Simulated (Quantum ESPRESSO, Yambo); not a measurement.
# A GW run on InS (GaSe-type monolayer) in Yambo, with inputs changed

Aim: change inputs of a GW run on InS (GaSe-type monolayer) and see what moves.

Program: Yambo 5.3.0. Level of theory: PBE and many-body steps on it, plane waves. Results are calculated unless marked as measured.

This is a report of a sequence of runs, with most program output left out.

## Step 1: Starting point

The cell holds 4 atoms: 2 In and 2 S. Its edges and angles: a = 3.924 Å, b = 3.924 Å, c = 19.000 Å, α = 90.0°, β = 90.0°, γ = 120.0°. Vacuum lies along c.

As a file:

```xyz
4
Lattice="3.9240 0.0000 0.0000 -1.9620 3.3982 0.0000 0.0000 0.0000 19.0000" Properties=species:S:1:pos:R:3
In    0.0000    2.2655   10.9129
In    0.0000    2.2655    8.0871
S     1.9620    1.1327   12.0884
S     1.9620    1.1327    6.9116
```

The structure was relaxed with PBE. The runs that relaxed it are not among those shown.

## Step 2: Base

This step: Yambo 5.3.0; G0W0 on PBE, plane waves, norm-conserving pseudopotentials.

G0W0 replaces the xc potential by the self-energy, built once from these orbitals. Only a window of levels is corrected, while the sums run over the empty bands that the input names.

gw2.in reads:

```
HF_and_locXC
gw0
dyson
ppa
em1d
rim_cut
rim_w
RandQpts= 3000000
RandGvec= 100 RL
CUTGeo= "slab z"
RandGvecW= 9 RL
EXXRLvcs= 80 Ry
VXCRLvcs= 320 Ry
Chimod= "HARTREE"
% BndsRnXp
 1 | 183 |
%
NGsBlkXp= 8 Ry
% LongDrXp
 1 | 1 | 0 |
%
% GbndRnge
 1 | 183 |
%
DysSolver= "n"
ExtendOut
PPAPntXp= 27.21138 eV
% QPkrange
 2 | 2 | 26 | 29 |
 1 | 1 | 26 | 29 |
%
```

Started as:

```sh
$ OMP_NUM_THREADS=1 mpirun -n 8 yambo -F gw2.in -J gw2 -C gw2 > gw2.log
```

Run time: 9.2 min. Hardware: 8 MPI ranks of AMD EPYC 7B13 (Zen 3), shared host; peak memory 8.4 GiB; 73 min of CPU time.

This step gave:

```
G0W0 gap on the points computed              : 3.202 eV
starting gap on the mesh                     : 1.649 eV
k of the valence top                         : 0, 0.1667, 0
k of the conduction bottom                   : 0, 0, 0
least direct G0W0 gap on the computed points : 3.298 eV
Z at the valence top                         : 0.7721
Z at the conduction bottom                   : 0.7895
```

The gap on the mesh goes from 1.65 eV to 3.20 eV, a correction of +1.55 eV.

## Step 3: Damping of G

gw6.in, as its differences from gw2.in of step 2:

```diff
@@ -31 +31,2 @@
 %
+GDamping= 0.01 eV
```

Started as:

```sh
$ OMP_NUM_THREADS=1 mpirun -n 8 yambo -F gw6.in -J gw6,gw2_W -C gw6 > gw6.log
```

The job ended after 2.5 min (8 MPI ranks; peak memory 8.2 GiB).

This step gave:

```
G0W0 gap on the points computed              : 3.201 eV
starting gap on the mesh                     : 1.649 eV
k of the valence top                         : 0, 0.1667, 0
k of the conduction bottom                   : 0, 0, 0
least direct G0W0 gap on the computed points : 3.298 eV
Z at the valence top                         : 0.7721
Z at the conduction bottom                   : 0.7894
```

Against G0W0 in Yambo (6×6×1 mesh, 183 bands, screening to 108.8 eV, Godby-Needs plasmon pole), the gap moves by −0.0002 eV.

## Step 4: Pole fitted at another frequency

gw7.in, as its differences from gw6.in of step 3:

```diff
@@ -26,3 +26,3 @@
 ExtendOut
-PPAPntXp= 27.21138 eV
+PPAPntXp= 5 eV
 % QPkrange
@@ -31,2 +31 @@
 %
-GDamping= 0.01 eV
```

Started as:

```sh
$ OMP_NUM_THREADS=1 mpirun -n 8 yambo -F gw7.in -J gw7 -C gw7 > gw7.log
```

Run time: 9.1 min. Hardware: 8 MPI ranks; peak memory 8.3 GiB; 73 min of CPU time.

Numbers from this step:

```yaml
g0w0_gap_on_the_points_computed: 3.101 eV
starting_gap_on_the_mesh: 1.649 eV
k_of_the_valence_top: 0, 0.1667, 0
k_of_the_conduction_bottom: 0, 0, 0
least_direct_g0w0_gap_on_the_computed_points: 3.198 eV
```

Against G0W0 in Yambo (6×6×1 mesh, 183 bands, screening to 108.8 eV, Godby-Needs plasmon pole), the gap moves by −0.100 eV.

## Step 5: Two empty bands

gw8.in, as its differences from gw7.in of step 4:

```diff
@@ -15,3 +15,3 @@
 % BndsRnXp
- 1 | 183 |
+ 1 | 29 |
 %
@@ -22,3 +22,3 @@
 % GbndRnge
- 1 | 183 |
+ 1 | 29 |
 %
@@ -26,3 +26,3 @@
 ExtendOut
-PPAPntXp= 5 eV
+PPAPntXp= 27.21138 eV
 % QPkrange
```

Started as:

```sh
$ OMP_NUM_THREADS=1 mpirun -n 8 yambo -F gw8.in -J gw8 -C gw8 > gw8.log
```

Run time: 77 s. Hardware: 8 MPI ranks; peak memory 8.3 GiB.

The run ended normally, though the input holds a fault or crude settings.

The fault put into this input: two empty bands. It printed a gap of 4.24 eV, an artefact of the input.

## Step 6: The runs together

Times are wall times on 8 MPI ranks of AMD EPYC 7B13 (Zen 3), shared host, good to a factor of about two.

| run | mesh | bands | screening cutoff (eV) | DFT gap (eV) | gap on the mesh (eV) | direct (eV) | time |
| --- | --- | --- | --- | --- | --- | --- | --- |
| base | 6×6×1 | 183 | 108.8 | 1.649 | 3.202 | 3.298 | 9.2 min |
| damping of G | 6×6×1 | 183 | 108.8 | 1.649 | 3.201 | 3.298 | 2.5 min |
| pole fitted at another frequency | 6×6×1 | 183 | 108.8 | 1.649 | 3.101 | 3.198 | 9.1 min |

## Step 7: Results

| Item | Value |
| --- | --- |
| base | 3.202 eV |
| damping of G | 3.201 eV |
| pole fitted at another frequency | 3.101 eV |
| known limits | not at the basis limit; no spin-orbit coupling |

What this shows: Damping of G: no change against base (keys changed: GDamping). Pole fitted at another frequency: −0.100 eV against base (keys changed: PPAPntXp). Bands and cutoff are finite, so the gap is not at the basis limit. The miss can reach some tenths of an eV and take either sign; the mesh is an error of its own. In the G0W0 runs levels were corrected at 2 k points alone, so a gap called «on the mesh» is the least over those, and an edge elsewhere would be missed. The many-body steps are scalar-relativistic: spin-orbit coupling is not in them.

[Paths, hosts, dates, memory and timing lines, banners, echoed tables and standing remarks are left out of the program output.]

[Logs are printed without paths, hosts, clocks, repeated set-up lines and the standing remarks that a program may print on its own settings, such as how far it seeks lower states.]

[Runs of the session that timed out or met a known fault of the program may be left out.]

[Hosts, paths, dates, database ids (printed as entryN), source tags and the programs' standing remarks are cut or masked in the printed files.]

[This study's Quantum ESPRESSO runs used version 7.5.]
